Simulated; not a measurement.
Records of electronic-structure calculations.

**2H-VOS monolayer in a perpendicular field**

The cell holds 3 atoms: 1 S, 1 V and 1 O. Its edges and angles: a = 2.931 Å, b = 2.931 Å, c = 20.602 Å, α = 90.0°, β = 90.0°, γ = 120.0°. Vacuum lies along c.

```yaml
method: plane-wave DFT, PBE-D3(BJ), built-in PAW (and 3 further levels or steps)
program: unnamed code
settings_of_one_run: cutoff 420 eV, 18×18×1 k-mesh, smearing width 0.05 eV, collinear spin, 1 layers, stack 2H-VOS monolayer, starting moments -0.03 0.46 0.06 μB
cost: 11 runs, 13 min in all on 2 threads of Intel Xeon Platinum 8259CL at 2.50GHz (Skylake/Cascade Lake), shared host (the runs of this entry)
notes: The run is spin-polarised, with a total moment of 0.67 μB a cell (absolute 0.75). The program’s warnings: xc potential rough in thin density. There is no gap over 0.03 eV, with or without the field. For an open d or f shell that can be the fault of a semilocal functional without a Hubbard term.
gap_without_field: none
work_function_upper_face: 6.35 eV
step_between_the_vacuum_levels: 0.869 eV
equivalent_conductor_thickness_atoms_held: 4.20 Å
equivalent_conductor_thickness_atoms_relaxed: 4.32 Å
```

The induced dipole equals that of a perfect conductor 4.20 Å thick, while the outer atoms lie 2.60 Å apart. The two faces differ: the vacuum level above lies 0.87 eV higher than the one below.

[Logs are printed without paths, hosts, clocks, repeated set-up lines and the standing remarks that a program may print on its own settings, such as how far it seeks lower states.]

[Hosts, paths, dates, database ids (printed as entryN), source tags and the programs' standing remarks are cut or masked in the printed files.]

[Maps of the electrostatic potential energy from the program leave out the sawtooth potential of an applied field or a dipole correction, so their vacuum need not be flat; planar profiles and work functions include it.]
